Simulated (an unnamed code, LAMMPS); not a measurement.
# A ladder of settings on amorphous Si (76 atoms), part 2 of 3

One fixed geometry of amorphous Si (76 atoms) is solved on a ladder of settings. A setting counts as converged where the r.m.s. difference of forces stays under 1 % of the r.m.s. force.

unnamed code; Kohn-Sham DFT, PBE, PAW (set soft_2), plane waves.

The cell: 76 Si. The quench rate of 10 K/ps is many orders above laboratory rates. The starting topology of bonds comes from the classical model. Only the Γ point is sampled in the main run, in a cell whose shortest periodic width is 12 Å.

So far. Step 4 (Functional r2SCAN (500 eV)): Forces differ from the reference by 75 meV/Å r.m.s., 12 % of their size; the pressure by -1.1 GPa. It took 22 s and 11 cycles; the reference's time can't be set against it, since the two runs asked for unlike analyses.

**5. Cutoff 350 eV**

The basis is cut, and this run measures the price in accuracy. It goes from 420 to 350 eV.

This step: Kohn-Sham DFT, PBE, PAW (set soft_2), plane waves (unnamed code).

The input, input.yaml:

```yaml
crystal:
  lattice:
    - [11.5206, 0.0, 0.0]
    - [0.0, 11.5206, 0.0]
    - [0.0, 0.0, 11.5206]
  atoms:
    [... the 76 atom lines of step 3 ...]
kpoints:
  mp_grid: { grid: [1, 1, 1] }
hamiltonian:
  xc: pbe
scf:
  occupations: { method: gaussian, width: 0.025 }
output:
  forces: true
  stress: true
  populations: true
  dos:
    method: { smearing: { sigma: 0.08 } }
    de: 0.1
    projected: { site_lists: { Si: [Si] } }
  eigenvalues: true
basis:
  ecutwfc: "350 eV"
```

Command:

```
dft run input.yaml --threads 4 --pin off --max-ram 8192MiB --backend cpu --events-out ev --progress --plain --runs-dir out
```

The log of the run:

```text
Warning: basis.ecutwfc = 350 eV is below the records' recommended 420 eV, and the density's cutoff is lower with it unless basis.ecutrho_ratio is high enough to keep the records' density cutoff: compare with a run at a higher cutoff
[...]
Crystal: 76 atoms, lattice volume = 1529.063 Å³
Basis set: ecut = 350 eV, 22743 PW (Γ), exchange–correlation on 144×144×144 points (8 copies of the dense FFT grid, shifted against one another)
Bands: 228, of which v1, the nominal top of the filled ones, is band 152 counted from 1 (151 counted from 0)
Symmetry: 1 space group operations
[...]
k-points: 1
[...]
SCF iter   1: F=—  HF=-48295.229395 eV  |F-HF|=—  |Δ(HF+E_count)|=         —  Δρ=4.30e-3  dr2=8.49e-1  ethr=1.77e-3  ⟨swp⟩=6.0  Hψ=1058  notcnv=0  defer=31
[...]
SCF iter   8: F=—  HF=-48295.109318 eV  |F-HF|=—  |Δ(HF+E_count)|=   2.93e-6  Δρ=2.83e-6  dr2=4.49e-7  ethr=1.25e-9  ⟨swp⟩=2.0  Hψ=375  notcnv=0  defer=65
SCF iter   9: F=-48295.109318 eV  HF=-48295.109318 eV  |F-HF|=1.52e-8  |Δ(HF+E_count)|=   3.37e-7  Δρ=1.08e-6  dr2=6.85e-8  ethr=3.29e-11  ⟨swp⟩=19.0  Hψ=1395  notcnv=0
SCF 1 converged in 9 iterations: F = -48295.109318 eV  dr2 = 6.85e-8
[...]
SCF converged after 9 iterations
Free energy (F): -48295.109318 eV
[...]
Internal energy: -48295.108656 eV  (E = F + TS)
E sigma→0 (E₀):  -48295.108987 eV
Entropy (-TS):   -0.000662 eV (-0.009 meV/atom)
Fermi energy:    6.417018 eV
[...]
Σ components = -48295.109318   (vs F -48295.109318, Δ=0.00e0)
--- Forces (eV/Å), atoms counted from 1 ---
  atom   1  Si     0.45099719     0.00144116    -0.56219187
  atom   2  Si     0.29485750     0.70679913     0.65899610
  atom   3  Si    -0.01324414    -0.18773823    -0.73175438
  atom   4  Si    -0.03499644    -0.81930228    -0.68499366
[...]
atom  76  Si    -0.27649435     0.08583027    -0.49362352
  max |Σ_I F_I| component: 3.13e-5 eV/Å
--- Stress (GPa, compression-positive) ---
        0.112470      -0.738059       0.644429
       -0.738059      -0.819592       1.121403
        0.644429       1.121403       0.163706
  P = ⅓ Tr σ = -0.1811 GPa (-1.811 kbar)
--- Band table (eV) ---
[...]
--- Löwdin populations: 76 sites ---
  site symbol       q [e]
     0     Si      3.9290
     1     Si      3.9586
     2     Si      3.9184
[...]
75     Si      3.9899
  spilling = 0.012369 (of n_electrons = 304.000000)
```

Wall time 4.6 s (4 threads of Intel Xeon 6975P-C (Granite Rapids), shared host); peak memory 1.1 GiB; 17 s of CPU time.

The program notes that the cutoff lies under the one recommended for these potentials.

Forces differ from the reference by 1.3 meV/Å r.m.s., 0.22 % of their size, well within a tolerance of 1 %; the energy by +3.7 meV/atom and the pressure by +0.030 GPa.

**6. Dispersion D3(BJ)**

Semilocal functionals miss long-range dispersion, so a term for it is added. Such a term doesn't depend on the density, so the levels stay.

This step: Kohn-Sham DFT, PBE+D3(BJ), PAW (set soft_2), plane waves (unnamed code).

input.yaml: that of step 5 with these lines changed.

```diff
@@ -11,2 +11,3 @@
   xc: pbe
+  dispersion: d3bj
 scf:
@@ -22,3 +23 @@
   eigenvalues: true
-basis:
-  ecutwfc: "350 eV"
```

The log of the run:

```text
[...]
Crystal: 76 atoms, lattice volume = 1529.063 Å³
Basis set: ecut = 420 eV, 29855 PW (Γ), exchange–correlation on 160×160×160 points (8 copies of the dense FFT grid, shifted against one another)
Bands: 228, of which v1, the nominal top of the filled ones, is band 152 counted from 1 (151 counted from 0)
Symmetry: 1 space group operations
[...]
k-points: 1
[...]
SCF iter   1: F=—  HF=-48319.239483 eV  |F-HF|=—  |Δ(HF+E_count)|=         —  Δρ=4.29e-3  dr2=8.49e-1  ethr=1.77e-3  ⟨swp⟩=6.0  Hψ=1064  notcnv=0  defer=32
[...]
SCF iter   8: F=—  HF=-48319.115109 eV  |F-HF|=—  |Δ(HF+E_count)|=   2.64e-6  Δρ=2.51e-6  dr2=3.04e-7  ethr=9.49e-10  ⟨swp⟩=2.0  Hψ=310  notcnv=0  defer=65
SCF iter   9: F=-48319.115109 eV  HF=-48319.115109 eV  |F-HF|=3.85e-9  |Δ(HF+E_count)|=   3.14e-7  Δρ=8.49e-7  dr2=4.14e-8  ethr=3.29e-11  ⟨swp⟩=17.0  Hψ=1398  notcnv=0
WARN: dispersion: an atom stands within reach of a switch of its C6 between two reference coordination numbers of its element: through that C6 alone, e_disp changes by 0.025 eV or more while the distances to its neighbours run over a stretch of 0.05 Å that contains this geometry (sites counted from 0 in the run's list of atoms or, [...]
SCF 1 converged in 9 iterations: F = -48319.115109 eV  dr2 = 4.14e-8
[...]
SCF converged after 9 iterations
Free energy (F): -48319.115109 eV
[...]
Internal energy: -48319.114444 eV  (E = F + TS)
E sigma→0 (E₀):  -48319.114777 eV
Entropy (-TS):   -0.000665 eV (-0.009 meV/atom)
Fermi energy:    6.415985 eV
[...]
Σ components = -48319.115109   (vs F -48319.115109, Δ=0.00e0)
--- Forces (eV/Å), atoms counted from 1 ---
  atom   1  Si     0.44984683    -0.00137224    -0.56322265
  atom   2  Si     0.29570169     0.68418961     0.64618189
  atom   3  Si     0.00656648    -0.17589662    -0.69380947
  atom   4  Si    -0.04778604    -0.81901528    -0.60876764
[...]
atom  76  Si    -0.27537604     0.09520679    -0.49219295
  max |Σ_I F_I| component: 2.47e-5 eV/Å
--- Stress (GPa, compression-positive) ---
       -2.102834      -0.713895       0.673571
       -0.713895      -2.945508       1.142637
        0.673571       1.142637      -2.028060
  P = ⅓ Tr σ = -2.3588 GPa (-23.588 kbar)
--- Band table (eV) ---
[...]
--- Löwdin populations: 76 sites ---
  site symbol       q [e]
     0     Si      3.9290
     1     Si      3.9586
     2     Si      3.9184
[...]
75     Si      3.9899
  spilling = 0.012376 (of n_electrons = 304.000000)
```

Run time: 5.8 s. Hardware: 4 threads; peak memory 1.4 GiB; 21 s of CPU time.

The program notes that the dispersion model switches parameters near this geometry.

Forces differ from the reference by 35 meV/Å r.m.s., 5.9 % of their size; the pressure by -2.1 GPa. The program warns that the dispersion model switches parameters near this geometry, so part of the change in forces and pressure may be an artefact.

**7. Support functions low**

With localised support functions most steps grow linearly with size, though the diagonalisation grows faster unless the density matrix is cut; this run measures error and cost at this size.

This step: Kohn-Sham DFT, PBE, PAW (set soft_2), localised support functions (low) (unnamed code).

input.yaml: that of step 6 with these lines changed.

```diff
@@ -11,5 +11,6 @@
   xc: pbe
-  dispersion: d3bj
 scf:
   occupations: { method: gaussian, width: 0.025 }
+  eigensolver: { kind: { support_functions: { accuracy: low } } }
+  max_iter: 150
 output:
```

The log of the run:

```text
Warning: scf.eigensolver.kind.support_functions: disabling space-group detection — the functions' gradient is summed over unrotated k-points, so no spatial operation reduces the k-mesh or symmetrises the density; time reversal is kept, so that k and −k are solved as one point where they differ and the mesh holds both, and exact exchange and, on two spinor components, a DFT+U term hold to it where the run has them: [...]
settings of this run that can trade accuracy for cost: scf.eigensolver.kind.support_functions; scf.eigensolver.kind.support_functions.accuracy: low [...]
[...]
Crystal: 76 atoms, lattice volume = 1529.063 Å³
Basis set: ecut = 420 eV, 29855 PW (Γ), exchange–correlation on 160×160×160 points (8 copies of the dense FFT grid, shifted against one another)
Bands: 183, of which v1, the nominal top of the filled ones, is band 152 counted from 1 (151 counted from 0)
Symmetry: 1 space group operations
k-points: 1
[...]
SCF iter   1: F=—  HF=-48279.127686 eV  |F-HF|=—  |Δ(HF+E_count)|=         —  Δρ=3.47e-2  dr2=2.25e1  ethr=1.00e-1
[...]
SCF iter   9: F=—  HF=-48295.386383 eV  |F-HF|=—  |Δ(HF+E_count)|=   2.23e-3  Δρ=2.20e-5  dr2=1.86e-5  ethr=4.19e-8  κ⁻¹=2.2e-6(r=7)
SCF iter  10: F=-48295.387989 eV  HF=-48295.387988 eV  |F-HF|=1.84e-6  |Δ(HF+E_count)|=   1.60e-3  Δρ=7.98e-6  dr2=2.46e-6  ethr=6.12e-9
SCF 1 converged in 10 iterations: F = -48295.411136 eV  dr2 = 2.46e-6
[...]
output.dos: on the support functions the solved levels are converged up to 1.247 eV from the Fermi level, so that the curves end at 0.776 eV, below the run's highest bands: a larger scf.n_extra_bands or scf.max_iter (beside forces or a stress its default or more) can extend them
SCF converged after 10 iterations
Stability not checked: this state was not tested for a lower state beside it, because the mixer in use, unlike msr1, does not test its closes by its own steps (another_mixer; see scf.mixing.algorithm and scf.lower_state_search)
Free energy (F): -48295.411136 eV
[...]
Internal energy: -48295.410520 eV  (E = F + TS)
E sigma→0 (E₀):  -48295.410828 eV
Entropy (-TS):   -0.000615 eV (-0.008 meV/atom)
Fermi energy:    6.416498 eV
[...]
Σ components = -48295.411136   (vs F -48295.411136, Δ=0.00e0)
--- Forces (eV/Å), atoms counted from 1 ---
  atom   1  Si     0.45136093     0.00271394    -0.56205962
  atom   2  Si     0.29675184     0.70912181     0.65918457
  atom   3  Si    -0.01340119    -0.18794350    -0.73237501
  atom   4  Si    -0.03512118    -0.81973688    -0.68559806
[...]
atom  76  Si    -0.27628576     0.08668744    -0.49257579
  max |Σ_I F_I| component: 1.88e-3 eV/Å
--- Stress (GPa, compression-positive) ---
        0.089371      -0.741113       0.643317
       -0.741128      -0.844193       1.124571
        0.643328       1.124580       0.141500
  P = ⅓ Tr σ = -0.2044 GPa (-2.044 kbar)
--- Band table (eV) ---
[...]
--- Löwdin populations: 76 sites ---
  site symbol       q [e]
     0     Si      3.9290
     1     Si      3.9586
     2     Si      3.9184
[...]
75     Si      3.9898
  spilling = 0.012379 (of n_electrons = 304.000000)
[...]
```

Run time: 29 s. Hardware: 4 threads; peak memory 1.7 GiB; 1.8 min of CPU time.

The program notes that the band table was not solved further than the SCF left it and it switched symmetry off.

Keys that differ from the reference: support_functions.accuracy = "low" and scf.max_iter = 150.

Forces differ from the reference by 0.27 meV/Å r.m.s., 0.044 % of their size, well within a tolerance of 1 %; the energy by -0.27 meV/atom. It took 29 s and 10 cycles; the reference's time can't be set against it, since the two runs asked for unlike analyses.

**8. Functional revPBE**

This functional strengthens the gradient correction of exchange, which tends to weaken binding against PBE.

This step: Kohn-Sham DFT, revPBE, PAW (set soft_2), plane waves (unnamed code).

input.yaml, the sections that differ from step 7:

```yaml
hamiltonian:
  xc: revpbe
scf:
  occupations: { method: gaussian, width: 0.025 }
output:
  forces: true
  stress: true
  populations: true
  dos:
    method: { smearing: { sigma: 0.1 } }
    de: 0.1
    projected: { site_lists: { Si: [Si] } }
  eigenvalues: true
# crystal, kpoints: as in step 7
```

The log of the run:

```text
[...]
Crystal: 76 atoms, lattice volume = 1529.063 Å³
Basis set: ecut = 420 eV, 29855 PW (Γ), exchange–correlation on 160×160×160 points (8 copies of the dense FFT grid, shifted against one another)
Bands: 228, of which v1, the nominal top of the filled ones, is band 152 counted from 1 (151 counted from 0)
Symmetry: 1 space group operations
[...]
k-points: 1
[...]
SCF iter   1: F=—  HF=-48464.056873 eV  |F-HF|=—  |Δ(HF+E_count)|=         —  Δρ=4.52e-3  dr2=8.81e-1  ethr=1.77e-3  ⟨swp⟩=6.0  Hψ=1064  notcnv=0  defer=32
[...]
SCF iter   8: F=—  HF=-48463.948825 eV  |F-HF|=—  |Δ(HF+E_count)|=   8.77e-6  Δρ=3.72e-6  dr2=6.06e-7  ethr=1.48e-9  ⟨swp⟩=2.0  Hψ=316  notcnv=0  defer=65
SCF iter   9: F=-48463.948826 eV  HF=-48463.948826 eV  |F-HF|=3.30e-8  |Δ(HF+E_count)|=   1.10e-6  Δρ=1.18e-6  dr2=6.96e-8  ethr=3.29e-11  ⟨swp⟩=18.0  Hψ=1519  notcnv=0
SCF 1 converged in 9 iterations: F = -48463.948826 eV  dr2 = 6.96e-8
[...]
SCF converged after 9 iterations
Free energy (F): -48463.948826 eV
[...]
Internal energy: -48463.948280 eV  (E = F + TS)
E sigma→0 (E₀):  -48463.948553 eV
Entropy (-TS):   -0.000546 eV (-0.007 meV/atom)
Fermi energy:    6.495818 eV
[...]
Σ components = -48463.948826   (vs F -48463.948826, Δ=0.00e0)
--- Forces (eV/Å), atoms counted from 1 ---
  atom   1  Si     0.45340449     0.00548012    -0.57706620
  atom   2  Si     0.28841809     0.71488815     0.67864125
  atom   3  Si    -0.02192948    -0.19572687    -0.74192688
  atom   4  Si    -0.02958361    -0.82793104    -0.68493581
[...]
atom  76  Si    -0.28077525     0.08237316    -0.49487207
  max |Σ_I F_I| component: 3.48e-5 eV/Å
--- Stress (GPa, compression-positive) ---
        1.103271      -0.758913       0.631929
       -0.758913       0.177157       1.142281
        0.631929       1.142281       1.159923
  P = ⅓ Tr σ = 0.8135 GPa (8.135 kbar)
--- Band table (eV) ---
[...]
--- Löwdin populations: 76 sites ---
  site symbol       q [e]
     0     Si      3.9285
     1     Si      3.9582
     2     Si      3.9179
[...]
75     Si      3.9882
  spilling = 0.012527 (of n_electrons = 304.000000)
```

Elapsed: 5.8 s, on 4 threads; peak memory 1.4 GiB; 21 s of CPU time.

Forces differ from the reference by 12 meV/Å r.m.s., 2.0 % of their size; the pressure by +1.0 GPa.

**9. K-mesh 2×2×2**

A denser mesh tests the sampling of the Brillouin zone.

This step: Kohn-Sham DFT, PBE, PAW (set soft_2), plane waves (unnamed code).

input.yaml, the sections that differ from step 8:

```yaml
kpoints:
  mp_grid: { grid: [2, 2, 2] }
hamiltonian:
  xc: pbe
output:
  forces: true
  stress: true
  populations: true
  dos:
    method: { smearing: { sigma: 0.15 } }
    de: 0.1
    projected: { site_lists: { Si: [Si] } }
  eigenvalues: true
# crystal, scf: as in step 8
```

The log of the run:

```text
[...]
Crystal: 76 atoms, lattice volume = 1529.063 Å³
Basis set: ecut = 420 eV, 29855 PW (Γ), exchange–correlation on 160×160×160 points (8 copies of the dense FFT grid, shifted against one another)
Bands: 228, of which v1, the nominal top of the filled ones, is band 152 counted from 1 (151 counted from 0)
Symmetry: 1 space group operations
[...]
k-points: 8
[...]
SCF iter   1: F=—  HF=-48295.746349 eV  |F-HF|=—  |Δ(HF+E_count)|=         —  Δρ=3.02e-3  dr2=4.68e-1  ethr=1.77e-3  ⟨swp⟩=6.0  Hψ=8480  notcnv=0  defer=284
[...]
SCF iter   8: F=—  HF=-48295.698806 eV  |F-HF|=—  |Δ(HF+E_count)|=   9.18e-7  Δρ=1.95e-6  dr2=2.40e-7  ethr=7.21e-10  ⟨swp⟩=2.0  Hψ=2250  notcnv=0  defer=541
SCF iter   9: F=-48295.698806 eV  HF=-48295.698806 eV  |F-HF|=1.09e-9  |Δ(HF+E_count)|=   9.88e-8  Δρ=6.66e-7  dr2=2.55e-8  ethr=3.29e-11  ⟨swp⟩=15.4  Hψ=11764  notcnv=0
SCF 1 converged in 9 iterations: F = -48295.698806 eV  dr2 = 2.55e-8
[...]
SCF converged after 9 iterations
Free energy (F): -48295.698806 eV
[...]
Internal energy: -48295.691072 eV  (E = F + TS)
E sigma→0 (E₀):  -48295.694939 eV
Entropy (-TS):   -0.007734 eV (-0.102 meV/atom)
Fermi energy:    6.417341 eV
[...]
Σ components = -48295.698806   (vs F -48295.698806, Δ=0.00e0)
--- Forces (eV/Å), atoms counted from 1 ---
  atom   1  Si     0.62305408     0.01376450    -0.61646802
  atom   2  Si     0.32636096     0.71872243     0.65412692
  atom   3  Si    -0.02559780    -0.12596244    -0.58303194
  atom   4  Si     0.00347442    -0.45229908    -0.63528337
[...]
atom  76  Si    -0.25758695     0.00019047    -0.26815576
  max |Σ_I F_I| component: 1.56e-5 eV/Å
--- Stress (GPa, compression-positive) ---
        0.142341      -0.926434       0.386507
       -0.926434      -0.687223       0.982628
        0.386507       0.982628      -0.426312
  P = ⅓ Tr σ = -0.3237 GPa (-3.237 kbar)
--- Band table (eV; the first three rows and the last of 8) ---
[...]
--- Löwdin populations: 76 sites ---
  site symbol       q [e]
     0     Si      3.9083
     1     Si      3.9522
     2     Si      3.9237
[...]
75     Si      3.9633
  spilling = 0.012369 (of n_electrons = 304.000000)
```

Wall time 51 s (4 threads); peak memory 6.4 GiB.

The program notes that it cut back its work space to fit the memory limit.

Forces differ from the reference by 138 meV/Å r.m.s., 23 % of their size, far over a tolerance of 1 %; the energy by -4.1 meV/atom and the pressure by -0.11 GPa. It took 51 s and 9 cycles; the reference's time can't be set against it, since the two runs asked for unlike analyses. This is the tighter run, so the reference isn't converged in this setting (nor is this run shown to be).

**10. Cutoff 500 eV**

The basis is enlarged, to see how much basis error the reference still holds. It goes from 420 to 500 eV.

input.yaml, the sections that differ from step 9:

```yaml
kpoints:
  mp_grid: { grid: [1, 1, 1] }
output:
  forces: true
  stress: true
  populations: intrinsic
  dos:
    method: { smearing: { sigma: 0.08 } }
    de: 0.1
    projected: { site_lists: { Si: [Si] } }
  eigenvalues: true
basis:
  ecutwfc: "500 eV"
# crystal, hamiltonian, scf: as in step 9
```

The log of the run:

```text
[...]
Crystal: 76 atoms, lattice volume = 1529.063 Å³
Basis set: ecut = 500 eV, 38911 PW (Γ), exchange–correlation on 180×180×180 points (8 copies of the dense FFT grid, shifted against one another)
Bands: 228, of which v1, the nominal top of the filled ones, is band 152 counted from 1 (151 counted from 0)
Symmetry: 1 space group operations
[...]
k-points: 1
[...]
SCF iter   1: F=—  HF=-48295.527139 eV  |F-HF|=—  |Δ(HF+E_count)|=         —  Δρ=4.29e-3  dr2=8.49e-1  ethr=1.77e-3  ⟨swp⟩=6.0  Hψ=1064  notcnv=0  defer=34
[...]
SCF iter   8: F=—  HF=-48295.402827 eV  |F-HF|=—  |Δ(HF+E_count)|=   2.62e-6  Δρ=2.56e-6  dr2=3.20e-7  ethr=9.79e-10  ⟨swp⟩=2.0  Hψ=310  notcnv=0  defer=65
SCF iter   9: F=-48295.402827 eV  HF=-48295.402827 eV  |F-HF|=3.41e-9  |Δ(HF+E_count)|=   3.11e-7  Δρ=8.51e-7  dr2=4.32e-8  ethr=3.29e-11  ⟨swp⟩=16.0  Hψ=1390  notcnv=0
SCF 1 converged in 9 iterations: F = -48295.402827 eV  dr2 = 4.32e-8
[...]
SCF converged after 9 iterations
Free energy (F): -48295.402827 eV
[...]
Internal energy: -48295.402162 eV  (E = F + TS)
E sigma→0 (E₀):  -48295.402495 eV
Entropy (-TS):   -0.000665 eV (-0.009 meV/atom)
Fermi energy:    6.415972 eV
[...]
Σ components = -48295.402827   (vs F -48295.402827, Δ=0.00e0)
--- Forces (eV/Å), atoms counted from 1 ---
  atom   1  Si     0.45101628     0.00287256    -0.56202701
  atom   2  Si     0.29690907     0.70864920     0.65946892
  atom   3  Si    -0.01336239    -0.18787348    -0.73265667
  atom   4  Si    -0.03523311    -0.81998704    -0.68587790
[...]
atom  76  Si    -0.27637936     0.08608726    -0.49299845
  max |Σ_I F_I| component: 2.55e-5 eV/Å
--- Stress (GPa, compression-positive) ---
        0.081564      -0.740793       0.643246
       -0.740793      -0.850911       1.124090
        0.643246       1.124090       0.134425
  P = ⅓ Tr σ = -0.2116 GPa (-2.116 kbar)
--- Band table (eV) ---
[...]
--- intrinsic populations: 76 sites ---
  site symbol       q [e]
     0     Si      3.9891
     1     Si      4.0052
     2     Si      3.9671
[...]
75     Si      4.0430
  spilling = 0.000000 (of n_electrons = 304.000000)
```

Wall time 7.7 s (4 threads); peak memory 1.8 GiB; 28 s of CPU time.

Forces differ from the reference by 0.074 meV/Å r.m.s., 0.012 % of their size, well within a tolerance of 1 %; the energy by -0.16 meV/atom.

(Part 2 of 3 ends here.)

[Logs are printed without paths, hosts, clocks, repeated set-up lines and the standing remarks that a program may print on its own settings, such as how far it seeks lower states.]

[Hosts, paths, dates, database ids (printed as entryN), source tags and the programs' standing remarks are cut or masked in the printed files.]
